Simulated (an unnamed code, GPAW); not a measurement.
# Ta2NS2 MXene monolayer: simulated STM images, part 2 of 3

Wanted: filled- and empty-state images of Ta2NS2 MXene monolayer, with its work function.

GPAW 26.7.0 and the unnamed code; unnamed-code plane waves; layer without images along its normal, relaxation of atoms and in-plane cell; PAW set soft_1 (the session's first sound run).

So far. Step 2 (Relaxing the atoms): The relaxation lowered the energy of the cell by 0.854 eV.

### Step 3. Plane waves, PBE

With the geometry fixed, the planar mean of the potential gives the vacuum level on each side.

This step: GPAW, PAW setups; slab in vacuum (GPAW 26.7.0).

The cell differs from the one that the last finished run ended in (c 36.088 → 23.448 Å).

run.py reads:

```python
import json
import numpy as np
from ase import Atoms
from ase.dft.stm import STM
from gpaw import GPAW, PW

slab = Atoms(
    ['S', 'Ta', 'N', 'Ta', 'S'],
    positions=[
        [-0.00000, 1.91272, 9.00000],
        [1.65647, 0.95636, 10.58596],
        [-0.00000, -0.00000, 11.72404],
        [-0.00000, 1.91272, 12.86211],
        [1.65647, 0.95636, 14.44808]],
    cell=[[3.31293, 0.0, 0.0], [-1.65647, 2.86908, -0.0], [0.0, 0.0, 23.4481]],
    pbc=[True, True, False],
    magmoms=[0.0, 1.0, 0.0, 1.0, 0.0])

slab.calc = GPAW(mode=PW(500), xc='PBE', kpts={'size': (12, 12, 1), 'gamma': True},
                 occupations={'name': 'fermi-dirac', 'width': 0.05}, nbands='160%',
                 convergence={'density': 1e-05}, maxiter=200,
                 poissonsolver={'dipolelayer': 'xy'},
                 symmetry={'tolerance': 1e-3}, txt='slab.txt')
result = {}
energy = slab.get_potential_energy()
fermi = slab.calc.get_fermi_level()
v = slab.calc.get_electrostatic_potential().mean((0, 1)) - fermi
n = slab.calc.get_pseudo_density().mean((0, 1))
L = slab.cell[2, 2]
z = np.arange(len(v)) * L / len(v)
low, high = slab.positions[:, 2].min(), slab.positions[:, 2].max()
below, above = np.interp([low - 6.8, high + 6.8], z, v)
slopes = [np.interp(x, z, np.gradient(v, z)) for x in (low - 6.8, high + 6.8)]
eps = np.array([[slab.calc.get_eigenvalues(k, s) for k in range(len(slab.calc.get_ibz_k_points()))]
                for s in range(slab.calc.get_number_of_spins())]) - fermi
top, bottom = eps[eps < 0].max(), eps[eps > 0].min()
dipole = slab.get_dipole_moment()[2]
print(f'energy {energy:.4f} eV, Fermi level {fermi:.4f} eV, dipole {dipole:.5f} e A')
print(f'potential 6.8 A off the faces, from the Fermi level: lower {below:.4f} eV, upper {above:.4f} eV')
print(f'slope of the potential there: lower {slopes[0]:.5f}, upper {slopes[1]:.5f} eV/A')
print(f'nearest levels on the mesh: {top:.4f} and {bottom:.4f} eV')
print('magnetic moment', round(slab.get_magnetic_moment(), 3))
result.update(energy=energy, fermi=fermi, dipole=dipole, below=below, above=above, slopes=slopes, edges=[top, bottom],
              z=z.tolist(), v=v.tolist(), n=n.tolist(), positions=slab.positions.tolist(),
              forces=slab.get_forces(apply_constraint=False).tolist(), moments=slab.get_magnetic_moments().tolist())

# Images need the states of the whole zone, up to time reversal
slab.calc = slab.calc.fixed_density(symmetry={'point_group': False}, txt='states.txt', nbands='250%',
                                    convergence={'bands': 'CBM+1.8'})
stm = STM(slab)
result['stm'] = []
for bias in [-2.0, -1.0, 1.5]:
    height = high + 3.0
    current = stm.get_averaged_current(bias, height)
    x, y, h = stm.scan(bias, current)
    i, f = divmod(height / L * stm.ldos.shape[2], 1)
    I = abs((1 - f) * stm.ldos[:, :, int(i)] + f * stm.ldos[:, :, int(i) + 1])
    print(f'bias {bias} V: mean current at 3.0 A {current:.4e}, corrugation {np.ptp(h):.4f} A')
    result['stm'].append(dict(bias=bias, current=current, h=(h - high).tolist(), I=I.tolist()))
json.dump(result, open('result.json', 'w'))
```

Launch:

```sh
OMP_NUM_THREADS=1 OPENBLAS_NUM_THREADS=1 python run.py
```

Numbers of over 12 decimals in the logs are rounded to 6 here.

What it wrote:

```text
energy -40.9424 eV, Fermi level 0.2279 eV, dipole -0.00042 e A
potential 6.8 A off the faces, from the Fermi level: lower 5.0960 eV, upper 5.1035 eV
slope of the potential there: lower -0.00019, upper 0.00019 eV/A
nearest levels on the mesh: -0.0354 and 0.1406 eV
magnetic moment 0.0
bias -2.0 V: mean current at 3.0 A 4.7872e-05, corrugation 0.4151 A
bias -1.0 V: mean current at 3.0 A 2.1075e-05, corrugation 0.3497 A
bias 1.5 V: mean current at 3.0 A 9.9147e-05, corrugation 0.2163 A
```

This step gave:

```yaml
dipole_along_the_normal: -4.25e-4 e·Å
levels_nearest_the_fermi_level_on_the_mesh: -0.03539, 0.1406 eV from the Fermi level
upper_work_function: 5.103 eV
lower_work_function: 5.096 eV
corrugation_minus_2: 0.4151 Å
corrugation_minus_1: 0.3497 Å
corrugation_1p5: 0.2163 Å
sum_of_the_site_moments: 0 μB
```

The electrostatic potential energy of an electron (without an applied field's), less the Fermi level, planar mean oscillates, so the rows of the table below give means over windows of 1.69 Å about each position, cut where the curve ends. Its maxima inside the range that stand out by 2 % of the span (Å: eV): 9.7: -6.33, 11.3: -10.4, 12.1: -10.4, 13.8: -6.32. Its minima: 9.0: -17.5, 10.6: -22.1, 11.7: -14.4, 12.8: -22.1, 14.4: -17.5.

The electrostatic potential energy of an electron (without an applied field's), less the Fermi level, planar mean by z; means over each step:

z (Å), electrostatic potential energy of an electron (without an applied field's), less the Fermi level, planar mean (eV) and a bar from the least value:
```
     0.84        5.1 ##############################
     2.54        5.1 ##############################
     4.23        5.1 ##############################
     5.92        5.1 ##############################
     7.61        3.6 ############################
     9.30      -10.5 ########
    10.99      -15.9 
    12.68      -15.6 #
    14.37       -9.2 ##########
    16.05        4.3 #############################
    17.75        5.1 ##############################
    19.44        5.1 ##############################
    21.12        5.1 ##############################
    22.82        5.1 ##############################
```

Table of pseudo valence density, planar mean by z:

z (Å), pseudo valence density, planar mean (e/Å³) and a bar:
```
        5       0.00 
        6       0.00 
        7       0.00 
        8       0.11 ###
        9       0.38 ##########
       10       0.55 ###############
       11       0.81 ######################
       12       0.69 ##################
       13       1.13 ##############################
       14       0.47 #############
       15       0.31 ########
       16       0.02 #
       17       0.00 
       18       0.00
```

Tip height over the top atom over a1 and a2. Sample bias -2 V, constant current at the mean current 3.0 Å over the top atom.

Ten even steps from '_' (2.76 Å) to '@' (3.18 Å):
```
==============++++++++==============
==========--------------============
======----::::::::::::----==========
++====--::....__....::--====++++++++
++==--::..________..::--==++++****++
++==--::..______..::--==++****##****
++++--::________::--++++**########**
**++--::..__..::--++**##%%%%%%%%%%##
**++--::....::--++**##%%%%@@@@%%%%##
**++--::::::--++**##%%@@@@@@@@@@%%##
++==--------==++##%%@@@@@@@@@@@@%%##
++====--====++**%%%%@@@@@@@@@@%%%%**
++========++**##%%@@@@@@@@@@@@%%##**
++======++++**##%%@@@@@@@@@@%%##**++
========++**####%%%%@@@@%%%%####**++
========++****##%%%%%%%%%%##****++==
========++++****########****++++====
========++++++++******++++++++======
```
Columns: a1 from 0 to 0.944; rows upwards: a2 from 0 to 0.944.

Local density of states summed over the bias window over a1 and a2. Sample bias -2 V, constant height 3.0 Å over the top atom.

Ten even steps from '_' (2.76 × 1e-5 arbitrary) to '@' (8.00 × 1e-5 arbitrary):
```
::::::::::::::::::::::::::::::::::::
::::::::::::::......::::::::::::::::
::::::....................::::::::::
--::::....__________....::::--------
--::::..____________..::::----====--
--::::..__________..::::--==++++++==
==::....________....::==++++****++++
==::....______....::==++**######**++
==::....____....::==++**##%%%%##**++
==::::......::::==++##%%@@@@@@%%##++
==::::....::::==++**%%@@@@@@@@%%**++
--::::..::::--++**##@@@@@@@@@@##**++
--::::::::--==++##%%@@@@@@@@%%##++==
--::::::----++**##%%@@@@@@%%##**++--
::::::::--==++**####%%%%####**++==--
::::::::--==++++****##****++++==--::
::::::::----==++++++++++++==----::::
::::::::------==========------::::::
```
Columns: a1 from 0 to 0.944; rows upwards: a2 from 0 to 0.944.

Tip height over the top atom over a1 and a2. Sample bias -1 V, constant current at the mean current 3.0 Å over the top atom.

Ten even steps from '0' (2.81 Å) to '9' (3.17 Å):
```
333344444444443333
333333333333333333
333322222222333344
443221111122344444
443210000123445555
543210001234556665
543210012345677776
543210123456788876
543211234578888887
543222345788999887
543223456889999886
543334567899999876
443344578899998875
433345678899988765
333345678888887654
333445677888776544
333445566776655443
333344555555544333
```
Columns: a1 from 0 to 0.944; rows upwards: a2 from 0 to 0.944.

Local density of states summed over the bias window over a1 and a2. Sample bias -1 V, constant height 3.0 Å over the top atom.

Ten even steps from '0' (1.39 × 1e-5 arbitrary) to '9' (3.30 × 1e-5 arbitrary):
```
222222222222222222
222212111112122222
222111111111122222
221110000011122232
322100000012233333
321100000112344544
321100001123456654
421100011245667665
421100112456788765
421111124578898875
322112235689999865
321112346789998764
322223456899998654
222223467889887643
222223566788766532
222233456676654332
222223445555443222
122223334443332222
```
Columns: a1 from 0 to 0.944; rows upwards: a2 from 0 to 0.944.

Tip height over the top atom over a1 and a2. Sample bias 1.5 V, constant current at the mean current 3.0 Å over the top atom.

Ten even steps from '0' (2.91 Å) to '9' (3.12 Å):
```
222233333333332222
222222222222222222
322221111112222333
332211000112233333
332110000112334444
332100000123345554
432100001234567765
432100012346778776
432111123467888876
432111234678999876
432222346789999876
332223357899999875
332233467899998764
322234578899988754
322334577888877543
222334567777765433
222334456666544332
222333344444333322
```
Columns: a1 from 0 to 0.944; rows upwards: a2 from 0 to 0.944.

Local density of states summed over the bias window over a1 and a2. Sample bias 1.5 V, constant height 3.0 Å over the top atom.

Values in units of 1e-4 arbitrary, 12 rows by 16 columns, each cell a mean:
```
0.9 0.9 0.9 0.9 0.9 0.9 0.9 0.9 0.9 0.9 0.9 0.9 0.9 0.9 0.9 0.9
0.9 0.9 0.9 0.9 0.9 0.9 0.9 0.9 0.9 0.9 0.9 0.9 0.9 0.9 0.9 0.9
0.9 0.9 0.9 0.9 0.9 0.8 0.8 0.8 0.9 0.9 0.9 0.9 0.9 1.0 1.0 1.0
1.0 0.9 0.9 0.9 0.8 0.8 0.8 0.8 0.9 0.9 0.9 1.0 1.0 1.0 1.0 1.0
1.0 0.9 0.9 0.9 0.8 0.8 0.8 0.9 0.9 1.0 1.0 1.1 1.1 1.1 1.1 1.1
1.0 0.9 0.9 0.9 0.9 0.9 0.9 0.9 1.0 1.1 1.1 1.2 1.2 1.2 1.1 1.1
1.0 0.9 0.9 0.9 0.9 0.9 0.9 1.0 1.1 1.2 1.2 1.3 1.2 1.2 1.2 1.1
1.0 0.9 0.9 0.9 0.9 0.9 1.0 1.1 1.2 1.2 1.3 1.3 1.3 1.2 1.1 1.1
0.9 0.9 0.9 0.9 0.9 1.0 1.1 1.2 1.2 1.3 1.3 1.3 1.2 1.2 1.1 1.0
0.9 0.9 0.9 0.9 1.0 1.0 1.1 1.2 1.2 1.2 1.2 1.2 1.2 1.1 1.0 1.0
0.9 0.9 0.9 0.9 1.0 1.0 1.1 1.1 1.1 1.1 1.1 1.1 1.0 1.0 1.0 0.9
0.9 0.9 0.9 0.9 1.0 1.0 1.0 1.0 1.0 1.0 1.0 1.0 1.0 0.9 0.9 0.9
```
Columns: a1 from 0 to 0.944; rows upwards: a2 from 0 to 0.944.

The potential is flat to 1.9e-4 eV/Å where it is read, so the vacuum is wide enough. The geometry is the other program's minimum; here the largest force on a free atom is 0.037 eV/Å.

### Step 4. A second plane-wave code

A second program with its own datasets checks the number independently.

This step: unnamed-code plane waves; slab in vacuum with a dipole correction; PAW set soft_1 (unnamed code).

input.yaml reads:

```yaml
crystal:
  lattice:
    - [3.3129308079, 0.0, 0.0]
    - [-1.6564654039, 2.8690822406, 0.0]
    - [0.0, 0.0, 36.088326209]
  atoms:
    - { symbol: S, position: [0.3333333333, 0.6666666667, 0.2590323512] }
    - { symbol: Ta, position: [0.6666666667, 0.3333333333, 0.302979109], spin: 1.0 }
    - { symbol: "N", position: [0.0, 0.0, 0.3345148645] }
    - { symbol: Ta, position: [0.3333333333, 0.6666666667, 0.36605062], spin: 1.0 }
    - { symbol: S, position: [0.6666666667, 0.3333333333, 0.4099973778] }
magnetization:
  spin_polarized: true
kpoints:
  mp_grid: { grid: [12, 12, 1] }
hamiltonian:
  xc: pbe
  pseudopotentials: { kind: paw, paw: { folder: soft_1 } }
scf:
  occupations: { method: fermi_dirac, width: 0.05 }
efield:
  axis: 3
  dipole_correction: true
  ramp_width: 0.05
output:
  forces: true
  write_potential: true
  write_density: true
  volumetric_format: npy
```

Launch:

```sh
dft run input.yaml --threads 4 --pin off --max-ram 8192MiB --backend cpu --events-out ev --progress --plain --runs-dir out
```

What it wrote:

```text
[...]
Crystal: 5 atoms, lattice volume = 343.022 Å³
Basis set: ecut = 420 eV, 6817 PW (Γ), exchange–correlation on 48×48×486 points (8 copies of the dense FFT grid, shifted against one another)
Bands: 28, of which v1, the nominal top of the filled ones, is band 22 counted from 1 (21 counted from 0)
Symmetry: 6 space group operations
k-points: 19 of 144 (time reversal used)
[...]
Starting moments: Σ|m| = 2 μB on 2 of 5 sites
[...]
SCF iter   1: F=—  HF=-22062.227456 eV  |F-HF|=—  |Δ(HF+E_count)|=         —  Δρ=2.52e-2 (↑2.52e-2 ↓2.07e-2)  dr2=8.43e0  dr2_m=2.46e-1  M=0.184 μB ∫|m|=0.348 μB  β_m=0.33  ethr=3.10e-3  p=-0.000 e·Å  D=-6.53e-8 V/Å  ΔV_dip=0.00 eV  dr2_dipole=5.13e-8  V_vac-E_F(+/−)=6.29/6.29 eV  ⟨swp⟩=11.2  Hψ=6822  notcnv=0
[...]
efield: sawtooth ramp at fractional position 0.8095 (placed from the atoms, in the widest stretch of the axis that holds none; the zero of the levels goes with the place), width 0.0500; the density the first Hamiltonian is built on has a dipole p = -0.000 e·Å; the dipole correction subtracts the counter field D = -6.53e-8 V/Å, which shifts the + side's vacuum level by +0.00 eV against the − side's; the planar-averaged density in the ramp window peaks in size at 3.2e-7 e/Å³
[...]
SCF iter   2: F=—  HF=-22060.429432 eV  |F-HF|=—  |Δ(HF+E_count)|=    1.80e0  Δρ=1.43e-2 (↑1.43e-2 ↓1.06e-2)  dr2=2.16e0  dr2_m=1.24e-1  M=0.111 μB ∫|m|=0.249 μB  β_m=0.46  ethr=3.10e-3  p=0.000 e·Å  D=6.44e-5 V/Å  ΔV_dip=-0.00 eV  dr2_dipole=3.22e-6  V_vac-E_F(+/−)=5.55/5.56 eV  ⟨swp⟩=3.1  Hψ=2201  notcnv=0  defer=34
density mixer auto → msr1: a metal under ldos (density of states about μ 0.59 of a free-electron gas's, 22 screened modes)
SCF iter   3: F=—  HF=-22059.775701 eV  |F-HF|=—  |Δ(HF+E_count)|=   6.54e-1  Δρ=4.02e-3 (↑4.02e-3 ↓3.34e-3)  dr2=5.75e-2  dr2_m=1.53e-2  M=0.035 μB ∫|m|=0.109 μB  β_m=0.62  ethr=3.10e-3  p=0.000 e·Å  D=7.35e-5 V/Å  ΔV_dip=-0.00 eV  dr2_dipole=3.01e-6  V_vac-E_F(+/−)=5.07/5.08 eV  ⟨swp⟩=3.0  Hψ=2163  notcnv=0  defer=33
[...]
SCF iter  12: F=-22059.775564 eV  HF=-22059.775564 eV  |F-HF|=1.61e-9  |Δ(HF+E_count)|=   5.22e-9  Δρ=1.11e-7 (↑1.11e-7 ↓1.03e-7)  dr2=1.60e-10  dr2_m=2.75e-11  M=-0.000 μB ∫|m|=0.000 μB  ethr=1.00e-12  p=-0.000 e·Å  D=-1.25e-7 V/Å  ΔV_dip=0.00 eV  dr2_dipole=5.84e-12  V_vac-E_F(+/−)=5.08/5.08 eV  ⟨swp⟩=13.7  Hψ=8197  notcnv=0
SCF 1 converged in 12 iterations: F = -22059.775564 eV  dr2 = 1.60e-10
[...]
WARN: The input density's exchange-correlation potential varies sharply where the density is thin. Do not read a vacuum level from v_tot or v_xc, or from such a field of the output density. On a cell that repeats whose density bears no net charge and no dipole along the vacuum's axis use v_es (v_loc + v_h of the components); under efield.dipole_correction with no amplitude use v_es + v_field, which holds any external [...]
SCF converged after 12 iterations
Magnetization: -0.0000 μB (21.5000 up, 21.5000 down)
Absolute magnetization: 0.0000 μB (∫|ρ↑−ρ↓|, with the PAW one-centre terms)
[...]
Per-site moments (μB) at R_I (Å): [(9.315273509659697e-7, 1.024943), (-4.93975372088996e-7, 0.918099), (-1.0746433439817712e-6, 0.918099), (-5.145897042783035e-7, 0.918099), (9.397100798573969e-7, 1.024943)]
Free energy (F): -22059.775564 eV
[...]
Internal energy: -22059.765473 eV  (E = F + TS)
E sigma→0 (E₀):  -22059.770519 eV
Entropy (-TS):   -0.010091 eV (-2.018 meV/atom)
Fermi energy:    -0.819172 eV
Dipole field:    D = -0.000003 V/Å  (p = -0.000005 e·Å, saw-weighted, corrected)
Work function:   Φ+ = 5.0822 eV   Φ− = 5.0822 eV
Levels:          The Fermi level and band energies are counted from a zero that moves with the ramp; work functions are not
[...]
--- Forces (eV/Å), atoms counted from 1 ---
  atom   1  S      0.00000000     0.00000000     0.00014998
  atom   2  Ta     0.00000000    -0.00000000    -0.00111310
  atom   3  N      0.00000000     0.00000000     0.00000036
  atom   4  Ta     0.00000000     0.00000000     0.00111858
  atom   5  S      0.00000000    -0.00000000    -0.00015663
  max |Σ_I F_I| component: 8.07e-7 eV/Å
--- Band table (eV; the first three rows and the last of 38) ---
  k-point 0 ↑: bands = [... 18 lower, -2.2176, -2.2176, -2.0068, -2.0068, -1.1386, -0.1577, 0.5969, 0.5969, ... 2 higher]
  k-point 1 ↑: bands = [... 18 lower, -2.9774, -2.7483, -1.9783, -1.4833, -0.9233, 0.1334, 0.6036, 0.7191, ... 2 higher]
  k-point 2 ↑: bands = [... 18 lower, -3.1930, -3.0902, -2.5110, -1.0428, -0.5501, 0.3911, 0.9911, 1.1767, ... 2 higher]
  k-point 18 ↓: bands = [... 18 lower, -4.6611, -4.6611, -1.0005, -1.0005, -0.3132, 1.6686, 1.6686, 2.1572, ... 2 higher]
```

Wall time 11 s (4 threads); peak memory 0.85 GiB; 44 s of CPU time.

In the SCF lines HF is the Harris–Foulkes energy and dr2 the Hartree energy of the density residual, in eV; the loop may stop once dr2 is under the threshold and the program's other checks hold. Hψ counts applications of the Hamiltonian.

Numbers from this step:

- symmetry operations: 6
- upper work function: 5.082 eV
- lower work function: 5.082 eV
- dipole along the normal: -4.94e-6 e·Å
- dipole field: -2.61e-6 V/Å
- vacuum level above: 4.263 eV
- vacuum level below: 4.263 eV

(Continued in part 3 of 3.)

[Logs are printed without paths, hosts, clocks, repeated set-up lines and the standing remarks that a program may print on its own settings, such as how far it seeks lower states.]

[Hosts, paths, dates, database ids (printed as entryN), source tags and the programs' standing remarks are cut or masked in the printed files.]
